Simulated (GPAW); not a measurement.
**1T-CrSe2 monolayer: simulated STM images**

Aim: Tersoff-Hamann images of 1T-CrSe2 monolayer at several biases.

Main program and level: GPAW 26.7.0; GPAW, PAW setups; layer in a repeated cell with vacuum, relaxation of atoms and in-plane cell, in the first sound run; inputs show where later runs differ.

Report form: the programs' logs are mostly left out.

### Step 1. The structure

The cell holds 3 atoms: 2 Se and 1 Cr. Its edges and angles: a = 3.210 Å, b = 3.210 Å, c = 19.269 Å, α = 90.0°, β = 90.0°, γ = 120.0°. Vacuum lies along c.

### Step 2. Relaxation

Forces are removed first; all later runs use this geometry.

run.py

```python
import json
import numpy as np
from ase import Atoms
from ase.filters import FrechetCellFilter
from ase.optimize import BFGS
from gpaw import GPAW, PW

slab = Atoms(
    ['Se', 'Cr', 'Se'],
    positions=[
        [1.60500, 0.92665, 8.00000],
        [0.00000, 0.00000, 9.63436],
        [-0.00000, 1.85329, 11.26873]],
    cell=[[3.21, 0.0, 0.0], [-1.605, 2.77994, 0.0], [0.0, 0.0, 19.2687]],
    pbc=[True, True, True],
    magmoms=[0.0, 3.0, 0.0])

slab.calc = GPAW(mode=PW(600), xc='PBE', kpts={'size': (12, 12, 1), 'gamma': True},
                 occupations={'name': 'fermi-dirac', 'width': 0.05}, nbands='160%',
                 convergence={'density': 1e-05}, maxiter=200,
                 symmetry={'tolerance': 1e-3}, txt='slab.txt')
result = {}
# The in-plane cell is free; stress needs a cell that repeats along all three vectors
path = []
opt = BFGS(FrechetCellFilter(slab, mask=[1, 1, 0, 0, 0, 1]), maxstep=0.2)
opt.attach(lambda: path.append((slab.get_potential_energy(), slab.positions.tolist(), slab.get_forces().tolist())))
result['relaxed'] = bool(opt.run(fmax=0.02, steps=45))
result['path'] = path
result['cell'] = slab.cell.tolist()
print('in-plane lattice', slab.cell.cellpar().round(4)[[0, 1, 5]])
energy = slab.get_potential_energy()
fermi = slab.calc.get_fermi_level()
v = slab.calc.get_electrostatic_potential().mean((0, 1)) - fermi
n = slab.calc.get_pseudo_density().mean((0, 1))
L = slab.cell[2, 2]
z = np.arange(len(v)) * L / len(v)
low, high = slab.positions[:, 2].min(), slab.positions[:, 2].max()
below, above = np.interp([low - 5.8, high + 5.8], z, v)
slopes = [np.interp(x, z, np.gradient(v, z)) for x in (low - 5.8, high + 5.8)]
eps = np.array([[slab.calc.get_eigenvalues(k, s) for k in range(len(slab.calc.get_ibz_k_points()))]
                for s in range(slab.calc.get_number_of_spins())]) - fermi
top, bottom = eps[eps < 0].max(), eps[eps > 0].min()
dipole = slab.get_dipole_moment()[2]
print(f'energy {energy:.4f} eV, Fermi level {fermi:.4f} eV, dipole {dipole:.5f} e A')
print(f'potential 5.8 A off the faces, from the Fermi level: lower {below:.4f} eV, upper {above:.4f} eV')
print(f'slope of the potential there: lower {slopes[0]:.5f}, upper {slopes[1]:.5f} eV/A')
print(f'nearest levels on the mesh: {top:.4f} and {bottom:.4f} eV')
print('magnetic moment', round(slab.get_magnetic_moment(), 3))
result.update(energy=energy, fermi=fermi, dipole=dipole, below=below, above=above, slopes=slopes, edges=[top, bottom],
              z=z.tolist(), v=v.tolist(), n=n.tolist(), positions=slab.positions.tolist(),
              forces=slab.get_forces(apply_constraint=False).tolist(), moments=slab.get_magnetic_moments().tolist())
json.dump(result, open('result.json', 'w'))
```

Command:

```
$ OMP_NUM_THREADS=1 OPENBLAS_NUM_THREADS=1 python run.py
```

It took 9.2 min on 1 thread of Arm Neoverse V1, shared host; peak memory 0.44 GiB.

This step gave:

```yaml
dipole_along_the_normal: 5.21e-4 e·Å
levels_nearest_the_fermi_level_on_the_mesh: -0.005548, 0.003428 eV from the Fermi level
site_moments: -0.1379, 2.402, -0.1379 μB
sum_of_the_site_moments: 2.127 μB
```

The electrostatic potential energy of an electron (without an applied field's), less the Fermi level, planar mean by z:

z (Å), electrostatic potential energy of an electron (without an applied field's), less the Fermi level, planar mean (eV) and a bar from the least value:
```
        0        5.6 ##############################
        1        5.6 ##############################
        2        5.6 ##############################
        3        5.6 ##############################
        4        5.6 ##############################
        5        5.6 ##############################
        6        5.5 ##############################
        7        3.9 ############################
        8      -16.3 #
        9       -4.6 ################
       10       -7.5 ############
       11      -16.9 
       12        1.8 #########################
       13        5.4 ##############################
       14        5.5 ##############################
       15        5.6 ##############################
       16        5.6 ##############################
       17        5.6 ##############################
       18        5.6 ##############################
       19        5.6 ##############################
```

The pseudo valence density, planar mean oscillates, so the rows of the table below give means over windows of 0.95 Å about each position, cut where the curve ends. Its maxima inside the range that stand out by 2 % of the span (Å: e/Å³): 7.74: 0.355, 8.60: 0.425, 9.63: 0.488, 10.67: 0.425, 11.53: 0.355. Its minima: 8.09: 0.202, 9.12: 0.364, 10.15: 0.364, 11.18: 0.202.

Table of pseudo valence density, planar mean by z; means over each step:

| z (Å) | pseudo valence density, planar mean (e/Å³) |
| --- | --- |
| 4.27 | 3.7e-5 |
| 5.22 | 5.8e-4 |
| 6.17 | 0.0101 |
| 7.12 | 0.139 |
| 8.07 | 0.305 |
| 9.02 | 0.398 |
| 9.97 | 0.416 |
| 10.92 | 0.327 |
| 11.87 | 0.219 |
| 12.82 | 0.0226 |
| 13.77 | 0.00130 |
| 14.72 | 7.9e-5 |
| 15.67 | 5.2e-6 |

Site moment by atom:

| atom | site moment (μB) |
| --- | --- |
| Se1 | -0.14 |
| Cr2 | 2.40 |
| Se3 | -0.14 |

The relaxation lowered the energy of the cell by 0.254 eV (energies extrapolated to zero smearing; the optimiser's log prints free energies). The largest force left on a free atom is 0.0031 eV/Å.

### Step 3. The slab's potential

The work function is the vacuum plateau of the electrostatic potential less the Fermi level; a dipole layer lets the two faces have plateaus of their own.

This step: GPAW, PAW setups; slab in vacuum (GPAW 26.7.0).

The cell differs from the one that the last finished run ended in (c 19.269 → 18.993 Å).

run.py

```python
import json
import numpy as np
from ase import Atoms
from ase.dft.stm import STM
from gpaw import GPAW, PW

slab = Atoms(
    ['Se', 'Cr', 'Se'],
    positions=[
        [1.72529, 0.99610, 8.00000],
        [-0.00000, -0.00000, 9.49638],
        [-0.00000, 1.99219, 10.99277]],
    cell=[[3.45058, -0.0, 0.0], [-1.72529, 2.98829, 0.0], [0.0, 0.0, 18.9928]],
    pbc=[True, True, False],
    magmoms=[0.0, 3.0, 0.0])

slab.calc = GPAW(mode=PW(400), xc='PBE', kpts={'size': (12, 12, 1), 'gamma': True},
                 occupations={'name': 'fermi-dirac', 'width': 0.05}, nbands='160%',
                 convergence={'density': 1e-05}, maxiter=200,
                 poissonsolver={'dipolelayer': 'xy'},
                 symmetry={'tolerance': 1e-3}, txt='slab.txt')
result = {}
energy = slab.get_potential_energy()
fermi = slab.calc.get_fermi_level()
v = slab.calc.get_electrostatic_potential().mean((0, 1)) - fermi
n = slab.calc.get_pseudo_density().mean((0, 1))
L = slab.cell[2, 2]
z = np.arange(len(v)) * L / len(v)
low, high = slab.positions[:, 2].min(), slab.positions[:, 2].max()
below, above = np.interp([low - 5.8, high + 5.8], z, v)
slopes = [np.interp(x, z, np.gradient(v, z)) for x in (low - 5.8, high + 5.8)]
eps = np.array([[slab.calc.get_eigenvalues(k, s) for k in range(len(slab.calc.get_ibz_k_points()))]
                for s in range(slab.calc.get_number_of_spins())]) - fermi
top, bottom = eps[eps < 0].max(), eps[eps > 0].min()
dipole = slab.get_dipole_moment()[2]
print(f'energy {energy:.4f} eV, Fermi level {fermi:.4f} eV, dipole {dipole:.5f} e A')
print(f'potential 5.8 A off the faces, from the Fermi level: lower {below:.4f} eV, upper {above:.4f} eV')
print(f'slope of the potential there: lower {slopes[0]:.5f}, upper {slopes[1]:.5f} eV/A')
print(f'nearest levels on the mesh: {top:.4f} and {bottom:.4f} eV')
print('magnetic moment', round(slab.get_magnetic_moment(), 3))
result.update(energy=energy, fermi=fermi, dipole=dipole, below=below, above=above, slopes=slopes, edges=[top, bottom],
              z=z.tolist(), v=v.tolist(), n=n.tolist(), positions=slab.positions.tolist(),
              forces=slab.get_forces(apply_constraint=False).tolist(), moments=slab.get_magnetic_moments().tolist())

# Images need the states of the whole zone, up to time reversal
slab.calc = slab.calc.fixed_density(symmetry={'point_group': False}, txt='states.txt', nbands='280%',
                                    convergence={'bands': 'CBM+2.3'})
stm = STM(slab)
result['stm'] = []
for bias in [-1.5, 2.0]:
    height = high + 4.0
    current = stm.get_averaged_current(bias, height)
    x, y, h = stm.scan(bias, current)
    i, f = divmod(height / L * stm.ldos.shape[2], 1)
    I = abs((1 - f) * stm.ldos[:, :, int(i)] + f * stm.ldos[:, :, int(i) + 1])
    print(f'bias {bias} V: mean current at 4.0 A {current:.4e}, corrugation {np.ptp(h):.4f} A')
    result['stm'].append(dict(bias=bias, current=current, h=(h - high).tolist(), I=I.tolist()))
json.dump(result, open('result.json', 'w'))
```

The job ended after 4.1 min (1 thread; peak memory 0.57 GiB).

Numbers from this step:

```
dipole along the normal                    : -7.53e-5 e·Å
levels nearest the Fermi level on the mesh : -0.007403, 0.004127 eV from the Fermi level
upper work function                        : 5.559 eV
lower work function                        : 5.553 eV
site moments                               : -0.1379, 2.400, -0.1379 μB
corrugation -1.5                           : 0.1772 Å
corrugation 2                              : 0.08051 Å
sum of the site moments                    : 2.124 μB
```

Table of electrostatic potential energy of an electron (without an applied field's), less the Fermi level, planar mean by z:

z (Å), electrostatic potential energy of an electron (without an applied field's), less the Fermi level, planar mean (eV) and a bar from the least value:
```
      0.0        5.6 ##############################
      0.5        5.6 ##############################
      1.0        5.6 ##############################
      1.5        5.6 ##############################
      2.0        5.6 ##############################
      2.5        5.6 ##############################
      3.0        5.6 ##############################
      3.5        5.6 ##############################
      4.0        5.6 ##############################
      4.5        5.6 ##############################
      5.0        5.5 ##############################
      5.5        5.5 ##############################
      6.0        5.4 ##############################
      6.5        5.0 #############################
      7.0        3.0 ###########################
      7.5       -4.9 #################
      8.0      -18.0 
      8.5       -7.3 ##############
      9.0       -5.7 ################
      9.5      -11.5 ########
     10.0       -5.6 ################
     10.5       -7.4 #############
     11.0      -18.0 
     11.5       -4.7 #################
     12.0        3.1 ###########################
     12.5        5.0 #############################
     13.0        5.4 ##############################
     13.5        5.5 ##############################
     14.0        5.6 ##############################
     14.5        5.6 ##############################
     15.0        5.6 ##############################
     15.5        5.6 ##############################
     16.0        5.6 ##############################
     16.5        5.6 ##############################
     17.0        5.6 ##############################
     17.5        5.6 ##############################
     18.0        5.6 ##############################
     18.5        5.6 ##############################
```

The pseudo valence density, planar mean oscillates, so the rows of the table below give means over windows of 1 Å about each position, cut where the curve ends. Its maxima inside the range that stand out by 2 % of the span (Å: e/Å³): 7.6: 0.355, 8.4: 0.426, 9.5: 0.488, 10.6: 0.426, 11.4: 0.355. Its minima: 8.0: 0.201, 8.9: 0.367, 10.1: 0.367, 11.0: 0.201.

Table of pseudo valence density, planar mean by z; means over each step:

z (Å), pseudo valence density, planar mean (e/Å³) and a bar:
```
        4      0.000 
        5      0.000 
        6      0.009 #
        7      0.146 ###########
        8      0.312 #######################
        9      0.407 ##############################
       10      0.407 ##############################
       11      0.311 #######################
       12      0.144 ###########
       13      0.009 #
       14      0.000 
       15      0.000
```

Tip height over the top atom over a1 and a2. Sample bias -1.5 V, constant current at the mean current 4.0 Å over the top atom.

Ten even steps from '_' (3.93 Å) to '@' (4.11 Å):
```
__..::--==++********++==--::..__
..::--==**####%%####**==--::..__
::--==**##%%@@@@%%##**==--::....
::==**##%%@@@@@@%%##**==::::..::
--++##%%@@@@@@@@%%##++--::::::::
==**##@@@@@@@@@@##**==--::::::--
++**%%@@@@@@@@%%**++--::::::::--
++**##%%%%%%##**++--::::..::::--
++**########**++--::........::--
==++******++==--::..........::--
--========----::::........::::--
::------::::::::..........::::::
::::::::::::::::::....::::::::::
..........::::::::::::::::::....
______..::::------------::::..__
____..::::--==++++++==--::::..__
```
Columns: a1 from 0 to 0.938; rows upwards: a2 from 0 to 0.938.

Local density of states summed over the bias window over a1 and a2. Sample bias -1.5 V, constant height 4.0 Å over the top atom.

Values in units of 1e-5 arbitrary, 16 rows by 16 columns:
```
1.0 1.0 1.1 1.1 1.2 1.3 1.3 1.3 1.3 1.3 1.3 1.2 1.1 1.1 1.0 1.0
1.0 1.1 1.1 1.2 1.3 1.3 1.4 1.4 1.4 1.3 1.3 1.2 1.1 1.1 1.0 1.0
1.1 1.1 1.2 1.3 1.4 1.4 1.5 1.5 1.4 1.4 1.3 1.2 1.1 1.1 1.0 1.0
1.1 1.2 1.3 1.4 1.4 1.5 1.5 1.5 1.4 1.4 1.3 1.2 1.1 1.1 1.0 1.1
1.2 1.3 1.3 1.4 1.5 1.5 1.5 1.5 1.4 1.3 1.3 1.2 1.1 1.1 1.1 1.1
1.2 1.3 1.4 1.5 1.5 1.5 1.5 1.5 1.4 1.3 1.2 1.1 1.1 1.1 1.1 1.1
1.2 1.3 1.4 1.5 1.5 1.5 1.5 1.4 1.3 1.2 1.2 1.1 1.1 1.1 1.1 1.2
1.2 1.3 1.4 1.4 1.4 1.4 1.4 1.3 1.2 1.2 1.1 1.1 1.1 1.1 1.1 1.2
1.2 1.3 1.3 1.4 1.4 1.3 1.3 1.2 1.2 1.1 1.1 1.0 1.0 1.1 1.1 1.2
1.2 1.3 1.3 1.3 1.3 1.3 1.2 1.2 1.1 1.1 1.0 1.0 1.0 1.1 1.1 1.2
1.2 1.2 1.2 1.2 1.2 1.2 1.1 1.1 1.1 1.0 1.0 1.0 1.0 1.1 1.1 1.1
1.1 1.1 1.1 1.1 1.1 1.1 1.1 1.1 1.1 1.0 1.0 1.0 1.1 1.1 1.1 1.1
1.1 1.1 1.1 1.1 1.1 1.1 1.1 1.1 1.1 1.1 1.1 1.1 1.1 1.1 1.1 1.1
1.0 1.0 1.0 1.0 1.0 1.1 1.1 1.1 1.1 1.1 1.1 1.1 1.1 1.1 1.0 1.0
1.0 1.0 1.0 1.0 1.1 1.1 1.1 1.2 1.2 1.2 1.2 1.1 1.1 1.1 1.0 1.0
1.0 1.0 1.0 1.1 1.1 1.2 1.2 1.2 1.2 1.2 1.2 1.2 1.1 1.1 1.0 1.0
```
Columns: a1 from 0 to 0.938; rows upwards: a2 from 0 to 0.938.

Tip height over the top atom over a1 and a2. Sample bias 2 V, constant current at the mean current 4.0 Å over the top atom.

Ten even steps from '_' (3.953 Å) to '@' (4.034 Å):
```
____::==++**########**++==::____
..::==**##############**==::....
--==**##%%%%%%%%%%%%##**==--::::
==++##%%@@@@@@@@@@%%##++========
++**##%%@@@@@@@@%%##**++++====++
**####%%@@@@@@%%####**++++++++++
######%%@@@@%%######****++++****
######%%@@%%########**********##
######%%%%########****++++****##
****######**********++==++******
++++****++++++****++====++****++
==========++++++**++++++**++++++
--::::--====++++********++++====
..__..::====++**********++====::
____..::==++++**####**++++==::..
____..--==++**######**++==--..__
```
Columns: a1 from 0 to 0.938; rows upwards: a2 from 0 to 0.938.

Local density of states summed over the bias window over a1 and a2. Sample bias 2 V, constant height 4.0 Å over the top atom.

Ten even steps from '0' (1.61 × 1e-5 arbitrary) to '9' (1.91 × 1e-5 arbitrary):
```
0024677777764200
1246787778764211
3468888888864333
4678999998764444
6788999988765555
6778999877665556
7778998777666666
7778987777666667
7788887777666677
6778776666555666
6666666666556666
4444455666566655
3223455666666554
1013455667665543
0013456677665431
0013466777664310
```
Columns: a1 from 0 to 0.938; rows upwards: a2 from 0 to 0.938.

The potential is flat to 5.8e-5 eV/Å where it is read, so the vacuum is wide enough.

### Step 4. A changed run

One more run, with changed settings.

run.py, as its differences from that of step 3:

```diff
@@ -3,4 +3,3 @@
 from ase import Atoms
-from ase.dft.stm import STM
-from gpaw import GPAW, PW
+from gpaw import GPAW
 
@@ -16,5 +15,5 @@
 
-slab.calc = GPAW(mode=PW(400), xc='PBE', kpts={'size': (12, 12, 1), 'gamma': True},
+slab.calc = GPAW(mode='fd', h=0.4, xc='PBE', kpts={'size': (12, 12, 1), 'gamma': True},
                  occupations={'name': 'fermi-dirac', 'width': 0.05}, nbands='160%',
-                 convergence={'density': 1e-05}, maxiter=200,
+                 convergence={'density': 1e-05}, maxiter=100,
                  poissonsolver={'dipolelayer': 'xy'},
@@ -43,16 +42,2 @@
               forces=slab.get_forces(apply_constraint=False).tolist(), moments=slab.get_magnetic_moments().tolist())
-
-# Images need the states of the whole zone, up to time reversal
-slab.calc = slab.calc.fixed_density(symmetry={'point_group': False}, txt='states.txt', nbands='280%',
-                                    convergence={'bands': 'CBM+2.3'})
-stm = STM(slab)
-result['stm'] = []
-for bias in [-1.5, 2.0]:
-    height = high + 4.0
-    current = stm.get_averaged_current(bias, height)
-    x, y, h = stm.scan(bias, current)
-    i, f = divmod(height / L * stm.ldos.shape[2], 1)
-    I = abs((1 - f) * stm.ldos[:, :, int(i)] + f * stm.ldos[:, :, int(i) + 1])
-    print(f'bias {bias} V: mean current at 4.0 A {current:.4e}, corrugation {np.ptp(h):.4f} A')
-    result['stm'].append(dict(bias=bias, current=current, h=(h - high).tolist(), I=I.tolist()))
 json.dump(result, open('result.json', 'w'))
```

Run time: 50 s. Hardware: 1 thread; peak memory 0.16 GiB.

The run finished. A setting was moved off its sound value on purpose, so it serves as a test and not as the result.

The fault put into the input: a grid far too coarse (mode = "fd" and h = 0.4).

The two runs compared:

| quantity | this run | sound run | difference |
| --- | --- | --- | --- |
| upper work function (eV) | 5.1656 | 5.5589 | -0.393 |
| lower work function (eV) | 5.1563 | 5.5533 | -0.397 |
| sum of the site moments (μB) | 1.605e-5 | 2.1243 | -2.12 |

The two runs differ clearly in the sum of the site moments: 1.6e-5 μB against 2.12 μB.

### Step 5. Results

```json
{
 "work function, upper and lower face": "5.559 and 5.553 eV",
 "dipole along the normal": "-7.5e-5 e Å, near the numerical noise",
 "corrugation at -1.5 V": "0.177 Å",
 "corrugation at 2 V": "0.0805 Å"
}
```

What this shows: The corrugation at constant current is largest at -1.5 V, where the tip height varies by 0.18 Å over the cell. Negative sample bias images filled states, positive bias empty ones. The images are of Tersoff-Hamann type: an s-wave tip, no tip-sample forces, heights closer than in a microscope. The starting lattice was a guess from atomic radii; the relaxation moved it by 7 %. One magnetic start was tried; another order may lie lower. The layer's cell and atoms come from the relaxation; spin-orbit coupling and temperature are left out.

[Logs are printed without paths, hosts, clocks, repeated set-up lines and the standing remarks that a program may print on its own settings, such as how far it seeks lower states.]

[Hosts, paths, dates, database ids (printed as entryN), source tags and the programs' standing remarks are cut or masked in the printed files.]
